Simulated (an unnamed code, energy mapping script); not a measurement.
# ScNiO2 in the infinite layer structure: exchange couplings from total energies

Aim: the exchange couplings of ScNiO2 in the infinite layer structure from the energies of a few collinear orders, and the ordering temperature that they give.

Method: PBE; plane waves, collinear spin, no spin–orbit coupling, in the unnamed code.

## Step 1: The starting structure

It takes space group P4/mmm (No. 123, tetragonal). The conventional cell has a = 3.831 Å, b = 3.831 Å, c = 2.882 Å, α = 90.00°, β = 90.00°, γ = 90.00°. Nearest to Sc lie 8 O at 2.40 Å. Nearest to Ni lie 4 O at 1.92 Å. O has 2 Ni at 1.92 Å and 4 Sc at 2.40 Å nearest. infinite layer prototype, lattice guessed from radii. Farther neighbours and most contacts between anions are not listed.

Structure file:

```cif
data_structure
_symmetry_space_group_name_H-M 'P 1'
_symmetry_Int_Tables_number 1
_cell_length_a 3.8306
_cell_length_b 3.8306
_cell_length_c 2.8823
_cell_angle_alpha 90.000
_cell_angle_beta 90.000
_cell_angle_gamma 90.000
_cell_volume 42.29
loop_
_atom_site_label
_atom_site_type_symbol
_atom_site_fract_x
_atom_site_fract_y
_atom_site_fract_z
_atom_site_occupancy
Sc1 Sc 0.50000 0.50000 0.50000 1
Ni2 Ni 0.00000 0.00000 0.00000 1
O3 O 0.50000 0.00000 0.00000 1
O4 O 0.00000 0.50000 0.00000 1
```

This cell was built for the study (infinite layer prototype, lattice guessed from radii), not taken from an experiment; the compound need not form in this structure.

The cell was relaxed beforehand in the unnamed code under PBE with U = 6 eV on Ni d, ortho-atomic projectors, from parallel moments.

A plain semilocal functional is the cheapest rung. It tends to spread open shells too far.

## Step 2: Order 1: parallel, cell A of 8 atoms

The parallel order is the zero of energy for this cell and mesh.

input.yaml reads:

```yaml
crystal:
  lattice:
    - [3.830613561, 0.0, 0.0]
    - [0.0, 3.830613561, 0.0]
    - [0.0, 0.0, 5.764666698]
  atoms:
    - { symbol: Sc, position: [0.5, 0.5, 0.25] }
    - { symbol: Sc, position: [0.5, 0.5, 0.75] }
    - { symbol: Ni, position: [0.0, 0.0, 0.0], spin: 2.0 }
    - { symbol: Ni, position: [0.0, 0.0, 0.5], spin: 2.0 }
    - { symbol: O, position: [0.5, 0.0, 0.0] }
    - { symbol: O, position: [0.5, 0.0, 0.5] }
    - { symbol: O, position: [0.0, 0.5, 0.0] }
    - { symbol: O, position: [0.0, 0.5, 0.5] }
magnetization:
  spin_polarized: true
kpoints:
  mp_grid: { grid: [10, 10, 6] }
hamiltonian:
  xc: pbe
scf:
  occupations: { method: fermi_dirac, width: 0.05 }
output:
  eigenvalues: true
```

Launch:

```sh
$ dft run input.yaml --threads 4 --pin off --max-ram 8192MiB --backend cpu --events-out ev --progress --plain --runs-dir out
```

Numbers of over 12 decimals in the logs are rounded to 6 here.

Output:

```text
Engine: dft, aarch64-unknown-linux-gnu
Pseudopotentials: kind: paw
Pseudopotential: Sc, paw, valence charge 11, recommended cutoff 420 eV (normal), Sc.paw
Pseudopotential: Ni, paw, valence charge 18, recommended cutoff 420 eV (normal), Ni.paw
Pseudopotential: O, paw, valence charge 6, recommended cutoff 420 eV (normal), O.paw
Functional definition: PBE
  parameter kappa = 0.804
  parameter beta = 0.066725
  exchange = pbe_x(kappa = kappa, mu = beta*pi^2/3)
  correlation = pbe_c(beta = beta)
Crystal: 8 atoms, lattice volume = 84.588 Å³
Basis set: ecut = 420 eV, 1651 PW (Γ)
Bands: 52, of which v1, the nominal top of the filled ones, is band 41 counted from 1 (40 counted from 0)
Symmetry: 32 space group operations
Space group: P4/mmm (ITA 123), of the structure as read, at distance tolerance 4.4e-5 Å
Magnetic group: BNS 123.339 (UNI 999), of the structure as read, at distance tolerance 4.4e-5 Å
k-points: 84 of 600
Non-local potential: Sc, projectors of the file, l = 0: 3, l = 1: 2, l = 2: 3, l = 3: 1
Non-local potential: Ni, projectors of the file, l = 0: 3, l = 1: 2, l = 2: 3, l = 3: 1
Non-local potential: O, projectors of the file, l = 0: 2, l = 1: 2, l = 2: 1
PAW form: soft (Blöchl's): semilocal exchange-correlation on the pseudo side does not see the compensation charge
PAW one-centre angular grid: Sc, 590 points (default); XC on 64 Gauss nodes
PAW one-centre angular grid: Ni, 590 points (default); XC on 64 Gauss nodes
PAW one-centre angular grid: O, 110 points (default); XC on 64 Gauss nodes
Initial density: superposition of atomic densities (chi_scale 0.1, normalization cell, long waves kept (reshape's long-wave potential 0.00 eV rms))
Starting moments: Σ|m| = 4 μB on 2 of 8 sites
Initial wavefunctions: pseudopotential atomic-orbital guess
Functional: x = pbe(κ = 0.804, μ = 0.219515), c = pbe(β = 0.066725)
SCF iter   1: F=—  HF=-18222.555960 eV  |F-HF|=—  |Δ(HF+E_count)|=         —  Δρ=1.85e-1 (↑6.38e-2 ↓1.85e-1)  dr2=1.58e1  dr2_m=9.36e0  M=0.781 μB ∫|m|=0.958 μB  β_m=0.30  ethr=3.10e-3  ⟨swp⟩=5.8  Hψ=26991  notcnv=0
Mixer restart at iter 1: flushing history
preconditioner: auto → Kerker (q_TF=auto, 2.714 Å⁻¹)  [metal: Δε(μ)=0.007 eV  Ē_g=12.515 eV  σ=0.050 eV  W_gap=0.03  n_scr=28 (ndim 8)  ℏωp=31.8 eV  f_vac=0.000  D(μ)=3.50/eV (n_scr^D=36)]
spin=Collinear: Kerker preconditioning applied to the charge; magnetization (m = ρ↑ − ρ↓) channel mixes plain (no charge-response kernel on spin).
SCF iter   2: F=—  HF=-18224.472167 eV  |F-HF|=—  |Δ(HF+E_count)|=    1.92e0  Δρ=9.46e-2 (↑6.25e-2 ↓9.46e-2)  dr2=1.95e0  dr2_m=4.19e0  M=0.883 μB ∫|m|=1.087 μB  β_m=0.45  ethr=3.10e-3  ⟨swp⟩=2.7  Hψ=18628  notcnv=0  defer=484
SCF iter   3: F=—  HF=-18225.642146 eV  |F-HF|=—  |Δ(HF+E_count)|=    1.17e0  Δρ=7.58e-2 (↑1.31e-2 ↓7.58e-2)  dr2=4.08e0  dr2_m=1.33e0  M=0.594 μB ∫|m|=0.735 μB  β_m=0.49  ethr=2.38e-3  ⟨swp⟩=2.3  Hψ=13094  notcnv=0  defer=506
SCF iter   4: F=—  HF=-18226.151546 eV  |F-HF|=—  |Δ(HF+E_count)|=   5.09e-1  Δρ=1.59e-2 (↑1.59e-2 ↓1.16e-2)  dr2=2.32e-1  dr2_m=9.61e-2  M=0.547 μB ∫|m|=0.670 μB  β_m=0.55  ethr=2.38e-3  ⟨swp⟩=3.2  Hψ=15545  notcnv=0  defer=510
SCF iter   5: F=—  HF=-18226.054437 eV  |F-HF|=—  |Δ(HF+E_count)|=   9.71e-2  Δρ=5.86e-3 (↑5.86e-3 ↓5.15e-3)  dr2=8.13e-2  dr2_m=5.30e-3  M=0.490 μB ∫|m|=0.583 μB  β_m=0.77  ethr=2.82e-4  ⟨swp⟩=2.2  Hψ=13802  notcnv=0  defer=470
SCF iter   6: F=—  HF=-18226.083704 eV  |F-HF|=—  |Δ(HF+E_count)|=   2.93e-2  Δρ=6.73e-3 (↑6.24e-3 ↓6.73e-3)  dr2=1.02e-1  dr2_m=7.38e-5  M=0.494 μB ∫|m|=0.574 μB  β_m=0.89  ethr=9.91e-5  ⟨swp⟩=2.1  Hψ=12446  notcnv=0  defer=472
SCF iter   7: F=—  HF=-18226.086843 eV  |F-HF|=—  |Δ(HF+E_count)|=   3.14e-3  Δρ=1.18e-3 (↑8.00e-4 ↓1.18e-3)  dr2=2.52e-3  dr2_m=4.25e-5  M=0.482 μB ∫|m|=0.556 μB  β_m=0.83  ethr=9.91e-5  ⟨swp⟩=2.1  Hψ=11765  notcnv=0  defer=469
SCF iter   8: F=—  HF=-18226.086784 eV  |F-HF|=—  |Δ(HF+E_count)|=   5.91e-5  Δρ=4.30e-4 (↑4.30e-4 ↓2.55e-4)  dr2=3.59e-4  dr2_m=8.21e-6  M=0.481 μB ∫|m|=0.554 μB  β_m=0.92  ethr=3.07e-6  ⟨swp⟩=2.0  Hψ=11739  notcnv=0  defer=462
SCF iter   9: F=—  HF=-18226.086775 eV  |F-HF|=—  |Δ(HF+E_count)|=   9.48e-6  Δρ=9.22e-5 (↑8.21e-5 ↓9.22e-5)  dr2=1.78e-5  dr2_m=2.02e-6  M=0.484 μB ∫|m|=0.558 μB  β_m=0.96  ethr=4.38e-7  ⟨swp⟩=2.0  Hψ=9871  notcnv=0  defer=462
SCF iter  10: F=—  HF=-18226.086777 eV  |F-HF|=—  |Δ(HF+E_count)|=   2.43e-6  Δρ=3.97e-5 (↑2.84e-5 ↓3.97e-5)  dr2=2.52e-6  dr2_m=2.71e-7  M=0.485 μB ∫|m|=0.559 μB  β_m=0.98  ethr=2.17e-8  ⟨swp⟩=2.0  Hψ=13545  notcnv=0  defer=462
SCF iter  11: F=—  HF=-18226.086777 eV  |F-HF|=—  |Δ(HF+E_count)|=   4.58e-7  Δρ=3.87e-5 (↑3.63e-5 ↓3.87e-5)  dr2=3.40e-6  dr2_m=2.89e-9  M=0.485 μB ∫|m|=0.559 μB  β_m=0.74  ethr=3.07e-9  ⟨swp⟩=2.0  Hψ=15234  notcnv=0  defer=462
SCF iter  12: F=—  HF=-18226.086777 eV  |F-HF|=—  |Δ(HF+E_count)|=   4.27e-7  Δρ=1.13e-5 (↑1.00e-5 ↓1.13e-5)  dr2=3.25e-7  dr2_m=7.04e-10  M=0.485 μB ∫|m|=0.560 μB  β_m=0.87  ethr=3.07e-9  ⟨swp⟩=2.0  Hψ=11736  notcnv=0  defer=462
SCF iter  13: F=—  HF=-18226.086777 eV  |F-HF|=—  |Δ(HF+E_count)|=   1.70e-8  Δρ=2.44e-6 (↑8.49e-7 ↓2.44e-6)  dr2=6.58e-9  dr2_m=7.30e-10  M=0.485 μB ∫|m|=0.560 μB  β_m=0.94  ethr=3.96e-10  ⟨swp⟩=2.0  Hψ=10384  notcnv=0  defer=462
SCF iter  14: F=-18226.086777 eV  HF=-18226.086777 eV  |F-HF|=1.49e-9  |Δ(HF+E_count)|=  3.89e-10  Δρ=6.78e-7 (↑6.78e-7 ↓6.65e-7)  dr2=1.69e-9  dr2_m=1.05e-11  M=0.485 μB ∫|m|=0.560 μB  ethr=8.02e-12  ⟨swp⟩=6.8  Hψ=28579  notcnv=0
SCF 1 converged in 14 iterations: F = -18226.086777 eV  dr2 = 1.69e-9
  greatest PAW one-centre occupation: 1.001 electrons in one spin orbital (limit 2), on the Ni atom at site 3 (counted from 0), in its partial waves of l = 1
SCF converged after 14 iterations
Magnetization: 0.4854 μB (41.2427 up, 40.7573 down)
Absolute magnetization: 0.5595 μB (∫|ρ↑−ρ↓|, with the PAW one-centre terms)
Spin contamination: 0.0358 ħ² per cell (⟨S²⟩ above its minimum at these occupations)
Per-site moments (μB) at R_I (Å): [(-0.00931547, 0.988741), (-0.00931547, 0.988741), (0.222107, 0.790064), (0.222107, 0.790064), (0.012143, 0.790064), (0.012143, 0.790064), (0.012143, 0.790064), (0.012143, 0.790064)]
Free energy (F): -18226.086777 eV
Harris-Foulkes:  -18226.086777 eV  (|F-HF|=1.49e-9)
Internal energy: -18226.061157 eV  (E = F + TS)
E sigma→0 (E₀):  -18226.073967 eV
Entropy (-TS):   -0.025620 eV (-3.202 meV/atom)
Fermi energy:    13.957476 eV
--- Per-component energies (eV) ---
  E_band       = -905.591832
  E_kinetic    = 1786.863297
  E_local      = -10913.833936  (includes V_loc(G=0)·N_el)
  E_nonlocal   = 1637.679394
  E_hartree    = 4437.401691
  E_xc         = -674.197678
  E_vxc        = -854.947539  (∫ρ·V_xc dr)
  E_paw        = -5808.454066  (= ΣΔE_a)
  E_vpaw       = -1436.170608  (= ΣTr[D̂ρ^β])
  E_aug_tail   = 0.010550  (compensation charges beyond the density's cutoff)
  E_ewald      = -8691.530409
  E_smearing   = -0.025620  (= −TS)
  E_closure    = -0.000000  (closes the sum)
  Σ components = -18226.086777   (vs F -18226.086777, Δ=0.00e0)
--- Band table (eV; the first three rows and the last of 168) ---
  k-point 0 ↑: bands = [... 37 lower, 12.4160, 12.4160, 12.4723, 12.5423, 13.0721, 13.1875, 15.6910, 15.6920, ... 7 higher]
  k-point 1 ↑: bands = [... 37 lower, 12.3741, 12.3741, 12.4840, 12.5396, 13.0798, 13.2743, 15.6914, 15.6922, ... 7 higher]
  k-point 2 ↑: bands = [... 37 lower, 12.2577, 12.2577, 12.5035, 12.5318, 12.7770, 13.8648, 15.6922, 15.6927, ... 7 higher]
  k-point 83 ↓: bands = [... 37 lower, 13.3506, 13.3506, 13.3506, 15.5702, 15.5702, 15.6223, 15.6223, 16.1800, ... 7 higher]
```

The job ended after 18 s (4 threads of Arm Neoverse V2, shared host; peak memory 0.81 GiB; 65 s of CPU time).

The column dr2 measures how far the density is from self-consistency, as an energy; F and HF (Harris–Foulkes) agree once it is small.

Spin moment in the sphere by atom:

```csv
atom,spin moment in the sphere (μB)
Sc1,-0.009
Sc2,-0.009
Ni3,0.222
Ni4,0.222
O5,0.012
O6,0.012
O7,0.012
O8,0.012
```

The run ends ferromagnetic.

## Step 3: Order 2: compensated +−, cell A of 8 atoms

This order reverses 2 of the 2 neighbours at 2.88 Å, counted for an average magnetic atom.

Edit input.yaml of step 2 so:

```diff
@@ -9,3 +9,3 @@
     - { symbol: Ni, position: [0.0, 0.0, 0.0], spin: 2.0 }
-    - { symbol: Ni, position: [0.0, 0.0, 0.5], spin: 2.0 }
+    - { symbol: Ni, position: [0.0, 0.0, 0.5], spin: -2.0 }
     - { symbol: O, position: [0.5, 0.0, 0.0] }
```

Output:

```text
[...]
Crystal: 8 atoms, lattice volume = 84.588 Å³
Basis set: ecut = 420 eV, 1651 PW (Γ)
Bands: 52, of which v1, the nominal top of the filled ones, is band 41 counted from 1 (40 counted from 0)
Symmetry: 16 space group operations
[...]
k-points: 84 of 600
[...]
Starting moments: Σ|m| = 4 μB on 2 of 8 sites
Starting magnetic order: antiferromagnet; a translation exchanges its spin sublattices: spin-degenerate at every k-point
[...]
SCF iter   1: F=—  HF=-18222.522709 eV  |F-HF|=—  |Δ(HF+E_count)|=         —  Δρ=1.37e-1 (↑1.37e-1 ↓1.37e-1)  dr2=1.58e1  dr2_m=9.11e0  M=0.000 μB ∫|m|=0.945 μB  β_m=0.30  ethr=3.10e-3  ⟨swp⟩=5.0  Hψ=13083  notcnv=0  defer=13
[...]
SCF iter  13: F=-18226.091640 eV  HF=-18226.091640 eV  |F-HF|=4.10e-8  |Δ(HF+E_count)|=   1.68e-8  Δρ=4.05e-6 (↑4.05e-6 ↓4.05e-6)  dr2=4.49e-8  dr2_m=1.07e-9  M=0.000 μB ∫|m|=0.658 μB  ethr=1.22e-10  ⟨swp⟩=7.0  Hψ=12733  notcnv=0
SCF 1 converged in 13 iterations: F = -18226.091640 eV  dr2 = 4.49e-8
[...]
SCF converged after 13 iterations
Magnetization: 0.0000 μB (41.0000 up, 41.0000 down)
Absolute magnetization: 0.6583 μB (∫|ρ↑−ρ↓|, with the PAW one-centre terms)
[...]
Per-site moments (μB) at R_I (Å): [(8.423978087423501e-18, 0.988741), (-8.26488363219767e-18, 0.988741), (0.273430, 0.790064), (-0.273430, 0.790064), (0.016171, 0.790064), (-0.016171, 0.790064), (0.016171, 0.790064), (-0.016171, 0.790064)]
Free energy (F): -18226.091640 eV
[...]
Internal energy: -18226.068990 eV  (E = F + TS)
E sigma→0 (E₀):  -18226.080315 eV
Entropy (-TS):   -0.022650 eV (-2.831 meV/atom)
Fermi energy:    13.950889 eV
[...]
--- Band table (eV; the first three rows and the last of 168) ---
  k-point 0 ↑: bands = [... 37 lower, 12.4250, 12.5088, 12.5088, 13.0678, 13.1739, 13.3152, 15.6801, 15.6881, ... 7 higher]
  k-point 1 ↑: bands = [... 37 lower, 12.4302, 12.4682, 12.4682, 13.1782, 13.1796, 13.2947, 15.6801, 15.6889, ... 7 higher]
  k-point 2 ↑: bands = [... 37 lower, 12.3595, 12.3595, 12.4369, 12.8905, 13.1842, 13.8642, 15.6802, 15.6904, ... 7 higher]
  k-point 83 ↓: bands = [... 37 lower, 13.1940, 13.3714, 13.3714, 15.5199, 15.5812, 15.6209, 15.6265, 15.9400, ... 7 higher]
```

The job ended after 12 s (4 threads; peak memory 0.81 GiB).

Spin moment in the sphere by atom:

| atom | spin moment in the sphere (μB) |
| --- | --- |
| Sc1 | 0.000 |
| Sc2 | 0.000 |
| Ni3 | 0.273 |
| Ni4 | -0.273 |
| O5 | 0.016 |
| O6 | -0.016 |
| O7 | 0.016 |
| O8 | -0.016 |

The run ends antiferromagnetic, 3.17 meV a magnetic atom below the parallel order of its cell, a difference that unlike orbital or electronic states can set, not exchange alone (energies taken at zero occupation width, not the printed F).

## Step 4: Order 3: parallel, cell B of 8 atoms

A new cell needs its own zero of energy.

This run holds the same structure in another cell (a 3.831 → 2.882 Å, c 5.765 → 7.661 Å).

input.yaml reads:

```yaml
crystal:
  lattice:
    - [0.0, 0.0, 2.882333349]
    - [3.830613561, 0.0, 0.0]
    - [0.0, 7.661227122, 0.0]
  atoms:
    - { symbol: Sc, position: [0.5, 0.5, 0.25] }
    - { symbol: Sc, position: [0.5, 0.5, 0.75] }
    - { symbol: Ni, position: [0.0, 0.0, 0.0], spin: 2.0 }
    - { symbol: Ni, position: [0.0, 0.0, 0.5], spin: 2.0 }
    - { symbol: O, position: [0.0, 0.5, 0.0] }
    - { symbol: O, position: [0.0, 0.5, 0.5] }
    - { symbol: O, position: [0.0, 0.0, 0.25] }
    - { symbol: O, position: [0.0, 0.0, 0.75] }
magnetization:
  spin_polarized: true
kpoints:
  mp_grid: { grid: [12, 10, 5] }
hamiltonian:
  xc: pbe
scf:
  occupations: { method: fermi_dirac, width: 0.05 }
output:
  eigenvalues: true
```

Output:

```text
[...]
Crystal: 8 atoms, lattice volume = 84.588 Å³
Basis set: ecut = 420 eV, 1629 PW (Γ)
Bands: 52, of which v1, the nominal top of the filled ones, is band 41 counted from 1 (40 counted from 0)
Symmetry: 16 space group operations
[...]
k-points: 126 of 600
[...]
Starting moments: Σ|m| = 4 μB on 2 of 8 sites
[...]
k-point 0 ↑: bands = [... 37 lower, 12.4663, 12.4723, 12.8476, 13.0721, 13.3803, 13.4676, 13.7913, 15.6910, ... 7 higher]
  k-point 1 ↑: bands = [... 37 lower, 12.5539, 12.6642, 12.7500, 13.1657, 13.3403, 13.3866, 13.7353, 15.6931, ... 7 higher]
  k-point 2 ↑: bands = [... 37 lower, 12.4741, 12.8542, 12.9814, 13.1634, 13.2143, 13.3690, 13.5795, 15.6977, ... 7 higher]
  k-point 125 ↓: bands = [... 37 lower, 13.1463, 13.7155, 13.8541, 14.1891, 14.8058, 15.1050, 15.3513, 15.7309, ... 7 higher]
[key lines of the parts left out:]
SCF converged after 17 iterations
Magnetization: 0.4854 μB (41.2427 up, 40.7573 down)
Free energy (F): -18226.086777 eV
Fermi energy:    13.957477 eV
```

It took 31 s on 4 threads; peak memory 1 GiB; 1.8 min of CPU time.

The run ends ferromagnetic. For each magnetic atom its energy differs from the parallel run of the first cell by 0.00 meV, an error that one common reference would have brought in.

## Step 5: Compensated +− start in cell B (8 atoms)

Reversing part of the moments probes the couplings between the two sets.

Edit input.yaml of step 4 so:

```diff
@@ -9,3 +9,3 @@
     - { symbol: Ni, position: [0.0, 0.0, 0.0], spin: 2.0 }
-    - { symbol: Ni, position: [0.0, 0.0, 0.5], spin: 2.0 }
+    - { symbol: Ni, position: [0.0, 0.0, 0.5], spin: -2.0 }
     - { symbol: O, position: [0.0, 0.5, 0.0] }
```

Output:

```text
Engine: dft, aarch64-unknown-linux-gnu
Pseudopotentials: kind: paw
Pseudopotential: Sc, paw, valence charge 11, recommended cutoff 420 eV (normal), Sc.paw
Pseudopotential: Ni, paw, valence charge 18, recommended cutoff 420 eV (normal), Ni.paw
Pseudopotential: O, paw, valence charge 6, recommended cutoff 420 eV (normal), O.paw
Functional definition: PBE
  parameter kappa = 0.804
[...]
Error: SIGTERM received: cancelled ahead of the end of the searches for a lower state and the checks behind the self-consistent cycle: the result that stood is reported, with what was made of it, and may lie above the state on which the run would have ended. A resume of <dir> goes on from the state saved last, or from a result that was left at `state.next`, and makes the searches and checks that nothing else bars: give the resume the same folder of runs
Name the folder of runs with --runs-dir
[key lines of the parts left out:]
SCF converged after 41 iterations
Magnetization: 0.0000 μB (41.0000 up, 41.0000 down)
Free energy (F): -18226.083078 eV
Fermi energy:    13.950800 eV
```

Elapsed: 2.4 min, on 4 threads; peak memory 3 GiB.

The run was stopped unfinished when the time set aside for it ran out, so what it printed is not taken as a result.

## Step 6: Run 5 (parallel; cell C, 8 atoms)

A new cell needs its own zero of energy.

This run holds the same structure in another cell (a 2.882 → 4.794 Å, b 3.831 → 4.794 Å, c 7.661 → 4.794 Å, α 90.0 → 106.1°, β 90.0 → 111.2°, γ 90.0 → 111.2°).

input.yaml reads:

```yaml
crystal:
  lattice:
    - [3.830613561, 0.0, 2.882333349]
    - [0.0, -3.830613561, -2.882333349]
    - [0.0, 3.830613561, -2.882333349]
  atoms:
    - { symbol: Sc, position: [0.5, 0.25, 0.75] }
    - { symbol: Sc, position: [0.5, 0.75, 0.25] }
    - { symbol: Ni, position: [0.0, 0.5, 0.5], spin: 2.0 }
    - { symbol: Ni, position: [0.0, 0.0, 0.0], spin: 2.0 }
    - { symbol: O, position: [0.5, 0.75, 0.75] }
    - { symbol: O, position: [0.5, 0.25, 0.25] }
    - { symbol: O, position: [0.0, 0.25, 0.75] }
    - { symbol: O, position: [0.0, 0.75, 0.25] }
magnetization:
  spin_polarized: true
kpoints:
  mp_grid: { grid: [10, 10, 10] }
hamiltonian:
  xc: pbe
scf:
  occupations: { method: fermi_dirac, width: 0.05 }
output:
  eigenvalues: true
```

Output:

```text
Engine: dft, aarch64-unknown-linux-gnu
Pseudopotentials: kind: paw
Pseudopotential: Sc, paw, valence charge 11, recommended cutoff 420 eV (normal), Sc.paw
Pseudopotential: Ni, paw, valence charge 18, recommended cutoff 420 eV (normal), Ni.paw
Pseudopotential: O, paw, valence charge 6, recommended cutoff 420 eV (normal), O.paw
Functional definition: PBE
  parameter kappa = 0.804
[...]
Error: SIGTERM received: cancelled ahead of the end of the searches for a lower state and the checks behind the self-consistent cycle: the result that stood is reported, with what was made of it, and may lie above the state on which the run would have ended. A resume of <dir> goes on from the state saved last, or from a result that was left at `state.next`, and makes the searches and checks that nothing else bars: give the resume the same folder of runs
Name the folder of runs with --runs-dir
[key lines of the parts left out:]
SCF converged after 17 iterations
Magnetization: 0.1960 μB (41.0980 up, 40.9020 down)
Free energy (F): -18226.087318 eV
Fermi energy:    13.954763 eV
```

The job ended after 2.4 min (4 threads; peak memory 2.6 GiB).

The run was stopped unfinished when the time set aside for it ran out, so what it printed is not taken as a result.

(Continued in part 2 of 2.)

[Logs and program files are shortened in this print: banners, set-up blocks, solver, clock and traceback lines can be left out without a mark of their own.]

[Logs are printed without paths, hosts, clocks, repeated set-up lines and the standing remarks that a program may print on its own settings, such as how far it seeks lower states.]

[Hosts, paths, dates, database ids (printed as entryN), source tags and the programs' standing remarks are cut or masked in the printed files.]

[Where a cell is said to come from a database of computed structures, the database is the Materials Project.]
